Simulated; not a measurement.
# 3-layer 1T-CaBr2 (AA) in a perpendicular field

What dipole does a perpendicular field induce in the 3-layer 1T-CaBr2 (AA), and does the gap follow? A positive field points along +c.

Main program and level: unnamed code; plane-wave DFT, PBE-D3(BJ), built-in PAW (set soft_1); PAW set soft_1.

This is a report of a sequence of runs, with most program output left out.

## Step 1: The structure

The cell holds 9 atoms: 6 Br and 3 Ca. Its edges and angles: a = 4.270 Å, b = 4.270 Å, c = 61.972 Å, α = 90.0°, β = 90.0°, γ = 120.0°. Regions: layer 1: 1T-CaBr2, 3 atoms (2 Br and 1 Ca); layer 2: 1T-CaBr2, 3 atoms (2 Br and 1 Ca); layer 3: 1T-CaBr2, 3 atoms (2 Br and 1 Ca). Vacuum lies along c.

Structure file:

```cif
data_structure
_symmetry_space_group_name_H-M 'P 1'
_symmetry_Int_Tables_number 1
_cell_length_a 4.2700
_cell_length_b 4.2700
_cell_length_c 61.9718
_cell_angle_alpha 90.000
_cell_angle_beta 90.000
_cell_angle_gamma 120.000
_cell_volume 978.54
loop_
_atom_site_label
_atom_site_type_symbol
_atom_site_fract_x
_atom_site_fract_y
_atom_site_fract_z
_atom_site_occupancy
Br1 Br 0.66667 0.33333 0.37517 1
Ca2 Ca 0.00000 0.00000 0.39957 1
Br3 Br 0.33333 0.66667 0.42397 1
Br4 Br 0.66667 0.33333 0.47560 1
Ca5 Ca 0.00000 0.00000 0.50000 1
Br6 Br 0.33333 0.66667 0.52440 1
Br7 Br 0.66667 0.33333 0.57603 1
Ca8 Ca 0.00000 0.00000 0.60043 1
Br9 Br 0.33333 0.66667 0.62483 1
```

## Step 2: Relaxing the slab

The starting cell is a guess, so the in-plane lattice and the atoms are relaxed first, with the slab cut off from its images along the normal.

input.yaml reads:

```yaml
crystal:
  lattice:
    - [4.27, 0.0, 0.0]
    - [-2.135, 3.6979284742, 0.0]
    - [0.0, 0.0, 61.9717751267]
  atoms:
    - { symbol: Br, position: [0.6666666667, 0.3333333333, 0.3751707927] }
    - { symbol: Ca, position: [0.0, 0.0, 0.3995683918] }
    - { symbol: Br, position: [0.3333333333, 0.6666666667, 0.4239659908] }
    - { symbol: Br, position: [0.6666666667, 0.3333333333, 0.475602401] }
    - { symbol: Ca, position: [0.0, 0.0, 0.5] }
    - { symbol: Br, position: [0.3333333333, 0.6666666667, 0.524397599] }
    - { symbol: Br, position: [0.6666666667, 0.3333333333, 0.5760340092] }
    - { symbol: Ca, position: [0.0, 0.0, 0.6004316082] }
    - { symbol: Br, position: [0.3333333333, 0.6666666667, 0.6248292073] }
  periodic: [true, true, false]
kpoints:
  mp_grid: { grid: [12, 12, 1] }
hamiltonian:
  xc: pbe
  dispersion: d3bj
  pseudopotentials: { kind: paw, paw: { folder: soft_1 } }
scf:
  occupations: { method: fermi_dirac, width: 0.05 }
  convergence: { dr2_threshold: 1.0e-09 }
relax:
  f_tol: 0.004
  max_steps: 90
  cell: {}
output:
  write_potential: true
  write_density: true
  volumetric_format: npy
```

Launch:

```
dft run input.yaml --threads 4 --pin off --max-ram 8192MiB --backend cpu --events-out ev --progress --plain --runs-dir out
```

Wall time 93 s (4 threads of Intel Xeon Platinum 8488C (Sapphire Rapids), shared host); peak memory 1.9 GiB.

The steps of the relaxation:

| step | energy less that of the first step (eV) | largest force component (eV/Å) | volume (Å³) |
| --- | --- | --- | --- |
| 1 | 0.0000 | 0.1588 | 978.54 |
| 2 | -0.0048 | 0.2105 | 958.05 |
| 3 | -0.0283 | 0.0107 | 963.47 |
| 4 | -0.0296 | 0.0085 | 960.03 |
| 5 | -0.0309 | 0.0013 | 953.69 |
| 6 | -0.0309 | 0.0013 | 952.61 |
| 7 | -0.0309 | 0.0007 | 952.44 |
| 8* | -0.0307 | 0.0008 | 952.44 |

Relaxation steps marked * repeat the geometry before them on a plane-wave basis chosen anew for their cell, so energy and pressure can jump there.

Forces are held to the 12 operations that the run works with; a distortion that breaks them can't arise in this run.

| cell as run | before | after | change |
| --- | --- | --- | --- |
| a (Å) | 4.270 | 4.213 | -1.3 % |
| b (Å) | 4.270 | 4.213 | -1.3 % |

The atoms that moved most (Å, along periodic axes as changes of fractional coordinates times the final cell, across vacuum about the mean position):

| atom | dx | dy | dz | length |
| --- | --- | --- | --- | --- |
| Br9 | 0.000 | 0.000 | 0.099 | 0.099 |
| Br1 | 0.000 | 0.000 | -0.099 | 0.099 |
| Br4 | 0.000 | 0.000 | -0.058 | 0.058 |
| Br6 | 0.000 | 0.000 | 0.058 | 0.058 |
| Ca2 | 0.000 | 0.000 | -0.032 | 0.032 |
| Ca8 | 0.000 | 0.000 | 0.032 | 0.032 |
| Br7 | 0.000 | 0.000 | -0.028 | 0.028 |
| Br3 | 0.000 | 0.000 | 0.028 | 0.028 |

Final coordinates:

```cif
data_structure
_symmetry_space_group_name_H-M 'P 1'
_symmetry_Int_Tables_number 1
_cell_length_a 4.2127
_cell_length_b 4.2127
_cell_length_c 61.9718
_cell_angle_alpha 90.000
_cell_angle_beta 90.000
_cell_angle_gamma 120.000
_cell_volume 952.44
loop_
_atom_site_label
_atom_site_type_symbol
_atom_site_fract_x
_atom_site_fract_y
_atom_site_fract_z
_atom_site_occupancy
Br1 Br 0.66667 0.33333 0.37357 1
Ca2 Ca 0.00000 0.00000 0.39906 1
Br3 Br 0.33333 0.66667 0.42442 1
Br4 Br 0.66667 0.33333 0.47467 1
Ca5 Ca 0.00000 0.00000 0.50000 1
Br6 Br 0.33333 0.66667 0.52533 1
Br7 Br 0.66667 0.33333 0.57558 1
Ca8 Ca 0.00000 0.00000 0.60094 1
Br9 Br 0.33333 0.66667 0.62643 1
```

Numbers from this step:

```yaml
gap_on_the_k_mesh: 4.604 eV
```

The lattice constant a goes from 4.270 to 4.213 Å.

## Step 3: Atoms held, field 0

A sawtooth potential applies the field, turning back in the middle of the vacuum. With the dipole correction the typed value is the field outside the slab. The induced dipole is small, so the SCF threshold is tight.

The cell differs from the one that the last finished run ended in (c 61.972 → 33.670 Å).

input.yaml reads:

```yaml
crystal:
  lattice:
    - [4.212665002, 0.0, 0.0]
    - [-2.106332501, 3.6482749094, 0.0]
    - [0.0, 0.0, 33.6698026589]
  atoms:
    - { symbol: Br, position: [0.6666666667, 0.3333333333, 0.267301834] }
    - { symbol: Ca, position: [0.0, 0.0, 0.3142053743] }
    - { symbol: Br, position: [0.3333333333, 0.6666666667, 0.3608900166] }
    - { symbol: Br, position: [0.6666666667, 0.3333333333, 0.4533770076] }
    - { symbol: Ca, position: [0.0, 0.0, 0.5] }
    - { symbol: Br, position: [0.3333333333, 0.6666666667, 0.5466229924] }
    - { symbol: Br, position: [0.6666666667, 0.3333333333, 0.6391099834] }
    - { symbol: Ca, position: [0.0, 0.0, 0.6857946257] }
    - { symbol: Br, position: [0.3333333333, 0.6666666667, 0.732698166] }
kpoints:
  mp_grid: { grid: [12, 12, 1] }
  band_path:
    path: [[0, 0, 0], [0.5, 0, 0], [0.33333333, 0.33333333, 0], [0, 0, 0]]
    npoints: 16
hamiltonian:
  xc: pbe
  dispersion: d3bj
  pseudopotentials: { kind: paw, paw: { folder: soft_1 } }
scf:
  occupations: { method: fermi_dirac, width: 0.02585 }
  convergence: { dr2_threshold: 1.0e-10 }
efield:
  axis: 3
  dipole_correction: true
  ramp_position: 0.97
  ramp_width: 0.06
  amplitude: 0
output:
  dos: { projected: true, e_range: [-6, 5] }
  write_potential: true
  write_density: true
  volumetric_format: npy
  elf: true
```

Wall time 20 s (4 threads); peak memory 1.4 GiB.

This step gave:

| Item | Value |
| --- | --- |
| dipole along the normal | -2.48e-7 e·Å |
| gap along the path | 4.603 eV |
| smallest direct gap along the path | 4.928 eV |
| ionisation energy, upper face | 7.336 eV |
| electron affinity, upper face | 2.733 eV |
| gap, the smaller of path and mesh | 4.603 eV |

Running mean over a fixed 2.7 Å (it still follows the layers) of the planar mean; the ramp of the sawtooth is left out. Electron's electrostatic potential energy less the Fermi level against z:

z (Å), electron's electrostatic potential energy less the Fermi level (eV) and a bar from the least value:
```
        4       5.02 ##############################
        5       5.02 ##############################
        6       5.00 ##############################
        7       4.48 ############################
        8       0.94 ##################
        9      -2.45 ########
       10      -5.17 
       11      -5.10 
       12      -3.16 ######
       13       0.10 ################
       14       1.13 ###################
       15      -1.54 ###########
       16      -5.10 
       17      -4.95 #
       18      -4.20 ###
       19      -0.59 #############
       20       1.39 ###################
       21      -0.80 #############
       22      -4.47 ##
       23      -4.88 #
       24      -4.94 #
       25      -1.24 ############
       26       2.32 ######################
       27       4.84 #############################
       28       5.02 ##############################
       29       5.02 ##############################
       30       5.02 ##############################
```

The density of states has structure finer than the step of the table below, so its rows give means over 0.25 eV, whole bins alone (the curve runs from -6 to 2.88 eV). Peaks (eV: height): -4.240: 31.8, -4.070: 37.8, -3.350: 51.2, -3.300: 44.7, -3.160: 35.7, -3.050: 36.1, -2.940: 37.7.

Table of density of states by energy, zero at the Fermi level of the run, which the smearing sets inside the gap; means over each step:

| energy (eV) | density of states (states/eV a cell) |
| --- | --- |
| -5.00 | 0 |
| -4.75 | 0.389 |
| -4.50 | 9.90 |
| -4.25 | 18.2 |
| -4.00 | 11.7 |
| -3.75 | 9.70 |
| -3.50 | 18.3 |
| -3.25 | 31.3 |
| -3.00 | 24.6 |
| -2.75 | 16.2 |
| -2.50 | 4.85 |
| -2.25 | 0.946 |
| -2.00 | 0 |
| -1.75 | 0 |
| -1.50 | 0 |
| -1.25 | 0 |
| -1.00 | 0 |
| -0.75 | 0 |
| -0.50 | 0 |
| -0.25 | 0 |
| 0.00 | 0 |
| 0.25 | 0 |
| 0.50 | 0 |
| 0.75 | 0 |
| 1.00 | 0 |
| 1.25 | 0 |
| 1.50 | 0 |
| 1.75 | 0 |
| 2.00 | 0 |
| 2.25 | 0.408 |
| 2.50 | 5.07 |
| 2.75 | 7.95 |

Projected DOS per atom over height of the atomic layer and energy from the Fermi level. Layers: Br Ca Br Br Ca Br Br Ca Br from below.

Ten even steps from '_' (0.00 states/eV) to '@' (4.38 states/eV), each cell a mean:
```
__________________
__________________
__________________
__________________
__________________
__________________
__________________
__________________
__________________
__________________
__________________
__________________
__________________
::__----__----__::
%%__%%%%__%%%%__%%
@@__%%%%__%%%%__@@
==__--==__==--__==
++__**++__++**__++
..__::::__::::__..
__________________
__________________
__________________
```
Columns: height of the atomic layer (Å) from 9 to 24.7 (not evenly spaced); rows upwards: energy from the Fermi level (eV) from -5.96 to 2.86.

The electronic bands at the labelled points (eV, zero at the Fermi level of the run, which the smearing sets inside the gap):

| point | band 33 | band 34 | band 35 | band 36 | band 37 | band 38 | band 39 | band 40 |
| --- | --- | --- | --- | --- | --- | --- | --- | --- |
| Γ | -2.58 | -2.54 | -2.54 | -2.32 | 2.61 | 2.87 | 3.08 | 3.15 |
| halfway | -2.79 | -2.73 | -2.61 | -2.49 | 2.63 | 2.71 | 2.78 | 3.64 |
| M | -3.09 | -3.07 | -2.95 | -2.82 | 2.29 | 2.38 | 2.46 | 4.08 |
| halfway | -3.07 | -3.06 | -2.94 | -2.88 | 2.72 | 2.78 | 2.84 | 3.87 |
| K | -3.09 | -3.09 | -2.94 | -2.94 | 3.35 | 3.48 | 3.59 | 3.62 |
| halfway | -2.94 | -2.70 | -2.63 | -2.58 | 3.00 | 3.01 | 3.02 | 3.17 |
| Γ | -2.58 | -2.54 | -2.54 | -2.32 | 2.61 | 2.87 | 3.08 | 3.15 |

Valence density in the ca plane at fractional y = 0.000, with atoms of Ca within 0.2 Å of it. It is the smooth field of the valence electrons, not physical close to the nuclei.

Values in e/Å³, 6 rows by 16 columns, each cell a mean:
```
0.0 0.0 0.0 0.0 0.0 0.0 0.0 0.1 2.1 2.2 0.1 0.0 0.0 0.0 1.3 2.9
0.0 0.0 0.0 0.0 0.0 0.0 0.0 0.1 0.2 0.2 0.1 0.0 0.0 0.1 0.2 0.2
0.0 0.0 0.0 0.0 0.0 0.0 0.1 0.2 0.1 0.1 0.2 0.1 0.1 0.2 0.1 0.1
0.0 0.0 0.0 0.0 0.0 0.0 0.1 0.2 0.1 0.1 0.2 0.1 0.1 0.2 0.1 0.1
0.0 0.0 0.0 0.0 0.0 0.0 0.0 0.1 0.4 0.4 0.1 0.0 0.0 0.1 0.3 0.6
0.0 0.0 0.0 0.0 0.0 0.0 0.0 0.1 2.9 2.9 0.1 0.0 0.0 0.0 1.8 3.9
```
Columns run along c (16.0 Å, from fractional 0.05 to 0.53 of the cell), rows up along a (4.2 Å). Atoms in or near the plane, at fractional coordinates: Ca at (0.31, 0.00), Ca at (0.50, 0.00).

Electrostatic potential energy in the ca plane at fractional y = 0.000, with atoms of Ca within 0.2 Å of it. With pseudopotentials it is smooth inside the atoms' cores, unlike the true potential.

Ten even steps from '0' (-45 eV) to '9' (5 eV), each cell a mean:
```
99999999999999999999985000278999999999851002
99999999999999999999987423688999999999874225
99999999999999999999998777889999999999987778
99999999999999999999999888999999999999998889
99999999999999999999999999999999999999999999
99999999999999999999999999999999999999999999
99999999999999999999999999999999999999999999
99999999999999999999998888899999999999988888
99999999999999999999988655789999999999886557
99999999999999999999986200478999999999862003
99999999999999999999984000168999999999850001
```
Columns run along c (16.0 Å, from fractional 0.05 to 0.53 of the cell; values clipped at the 3rd and 97th percentile), rows up along a (4.2 Å). Atoms in or near the plane, at fractional coordinates: Ca at (0.31, 0.00), Ca at (0.50, 0.00).

ELF in the ca plane at fractional y = 0.000, with atoms of Ca within 0.2 Å of it. It is the smooth field of the valence electrons, not physical close to the nuclei.

Ten even steps from '0' (0.00) to '9' (0.85), each cell a mean:
```
00000000000000000000017999940000000000069999
00000000000000000001003899610110000011027996
00000000000000000234420132113541000244211321
00000000000000012467874100267873001578741002
00000000000000013678987301588885102689873114
00000000000000014688987311589985102789873115
00000000000000013578886201478874002688862013
00000000000000001356752000136652001467520000
00000000000000000112211476201221000122114763
00000000000000000000005999820000000000059998
00000000000000000000017999940000000000179999
```
Columns run along c (16.0 Å, from fractional 0.05 to 0.53 of the cell), rows up along a (4.2 Å). Atoms in or near the plane, at fractional coordinates: Ca at (0.31, 0.00), Ca at (0.50, 0.00).

The gap is 4.60 eV, with the valence edge 7.34 eV and the conduction edge 2.73 eV under the upper vacuum level.

## Step 4: Single point, field 0.1 V/Å

Changes to input.yaml since step 3:

```diff
@@ -30,7 +30,6 @@
   dipole_correction: true
-  ramp_position: 0.97
-  ramp_width: 0.06
-  amplitude: 0
+  ramp_position: 0.9673
+  ramp_width: 0.0653
+  amplitude: 0.1
 output:
-  dos: { projected: true, e_range: [-6, 5] }
   write_potential: true
@@ -38,2 +37 @@
   volumetric_format: npy
-  elf: true
```

Run time: 19 s. Hardware: 4 threads; peak memory 1.2 GiB.

The dipole is 0.107 e·Å, and the gap 4.408 eV.

## Step 5: Atoms held, field -0.1 V/Å

Changes to input.yaml since step 4:

```diff
@@ -32,3 +32,3 @@
   ramp_width: 0.0653
-  amplitude: 0.1
+  amplitude: -0.1
 output:
```

The job ended after 19 s (4 threads; peak memory 1.2 GiB).

The dipole is -0.107 e·Å, and the gap 4.408 eV.

## Step 6: Atoms held, field 0.2 V/Å

Changes to input.yaml since step 5:

```diff
@@ -32,3 +32,3 @@
   ramp_width: 0.0653
-  amplitude: -0.1
+  amplitude: 0.2
 output:
```

Run time: 20 s. Hardware: 4 threads; peak memory 1.2 GiB; 76 s of CPU time.

The dipole is 0.214 e·Å, and the gap 4.064 eV.

## Step 7: Atoms held, field 0.3 V/Å

Changes to input.yaml since step 6:

```diff
@@ -30,5 +30,5 @@
   dipole_correction: true
-  ramp_position: 0.9673
-  ramp_width: 0.0653
-  amplitude: 0.2
+  ramp_position: 0.9652
+  ramp_width: 0.0696
+  amplitude: 0.3
 output:
```

It took 20 s on 4 threads; peak memory 1.2 GiB.

The dipole is 0.322 e·Å, and the gap 3.676 eV.

## Step 8: Response, atoms held

This step: plane-wave DFT, PBE-D3(BJ), built-in PAW (set soft_1); response to a field along the normal, atoms held; PAW set soft_1.

The dipoles give the slope, and the difference of two potentials shows where the field is screened.

This step gave:

| Item | Value |
| --- | --- |
| equivalent conductor thickness p/(ε₀AE) | 12.62 Å |
| distance between the outer atoms | 15.67 Å |

Table of dipole of the cell by applied field:

| applied field (V/Å) | dipole of the cell (e·Å) |
| --- | --- |
| -0.100 | -0.107 |
| 0.000 | 0 |
| 0.100 | 0.107 |
| 0.200 | 0.214 |
| 0.300 | 0.322 |

Local field over the applied field, running mean. From the potentials at -0.1 and 0.1 V/Å; running mean over 2.8 Å. The local field over applied field by z:

z (Å), local field over applied field and a bar from the least value:
```
        5      0.997 ##############################
        6      0.973 #############################
        7      0.831 #######################
        8      0.552 ############
        9      0.318 ###
       10      0.249 
       11      0.250 
       12      0.298 ##
       13      0.421 #######
       14      0.449 ########
       15      0.348 ####
       16      0.258 
       17      0.247 
       18      0.275 #
       19      0.392 ######
       20      0.454 ########
       21      0.382 #####
       22      0.270 #
       23      0.246 
       24      0.257 
       25      0.379 #####
       26      0.648 ################
       27      0.899 ##########################
       28      0.987 ##############################
       29      0.999 ##############################
```

The induced electron density oscillates, so the rows of the table below give means over windows of 3.09 Å about each position, cut where the curve ends. Its maxima inside the range that stand out by 2 % of the span (Å: e/Å³ per V/Å): 8.0: 0.00340, 11.2: 0.00134, 14.4: 0.00290, 17.5: 0.00132, 20.6: 0.00289, 23.7: 0.00138. Its minima: 10.0: -0.00138, 13.0: -0.00289, 16.1: -0.00132, 19.2: -0.00290, 22.4: -0.00134, 25.7: -0.00340.

Electrons, planar mean, per unit field. Induced electron density against z; means over each step:

z (Å), induced electron density (e/Å³ per V/Å) and a bar from the least value:
```
     5.61    0.00017 ################
     8.70    0.00105 ##############################
    11.79   -0.00053 ####
    14.88    0.00055 ######################
    17.97   -0.00050 #####
    21.06    0.00052 #####################
    24.15   -0.00050 #####
    27.24   -0.00077
```

The smaller of the gaps on the path and on the k-mesh, counted as 0 under 0.03 eV; in a wide-gap layer a fall can come from a state in the tilted vacuum. Table of gap by applied field:

| applied field (V/Å) | gap (eV) |
| --- | --- |
| -0.100 | 4.41 |
| 0.000 | 4.60 |
| 0.100 | 4.41 |
| 0.200 | 4.06 |
| 0.300 | 3.68 |

By hand: between -0.1 and 0.1 V/Å the dipole changes by 0.2144 e·Å, a slope of 1.072 e·Å²/V. A perfect conductor of thickness t has p = ε₀AEt, so t = 180.95 × 1.072 / 15.369 = 12.62 Å (e/ε₀ = 180.95 V·Å, A in Å²).

The induced dipole is that of a conductor 12.62 Å thick.

## Step 9: What came out

| Property | Result |
| --- | --- |
| gap without field | 4.60 eV |
| ionisation energy, upper face | 7.34 eV |
| electron affinity, upper face | 2.73 eV |
| equivalent conductor thickness, atoms held | 12.6 Å |

In words: The induced dipole equals that of a perfect conductor 12.62 Å thick, while the outer atoms lie 15.67 Å apart; an out-of-plane ε follows only once a thickness t is chosen, by 1 − 1/ε = 12.62 Å / t. The gap goes from 4.60 eV to 3.68 eV at 0.3 V/Å. In a field the lowest empty level of a wide-gap layer can be a state in the vacuum, whose place depends on the cell. With the field reversed the gap is 4.41 eV at -0.1 V/Å. Semilocal functionals give gaps that are too small, and excitons are not included. Spin-orbit coupling is left out.

[Logs are printed without paths, hosts, clocks, repeated set-up lines and the standing remarks that a program may print on its own settings, such as how far it seeks lower states.]

[Hosts, paths, dates, database ids (printed as entryN), source tags and the programs' standing remarks are cut or masked in the printed files.]

[Maps of the electrostatic potential energy from the program leave out the sawtooth potential of an applied field or a dipole correction, so their vacuum need not be flat; planar profiles and work functions include it.]
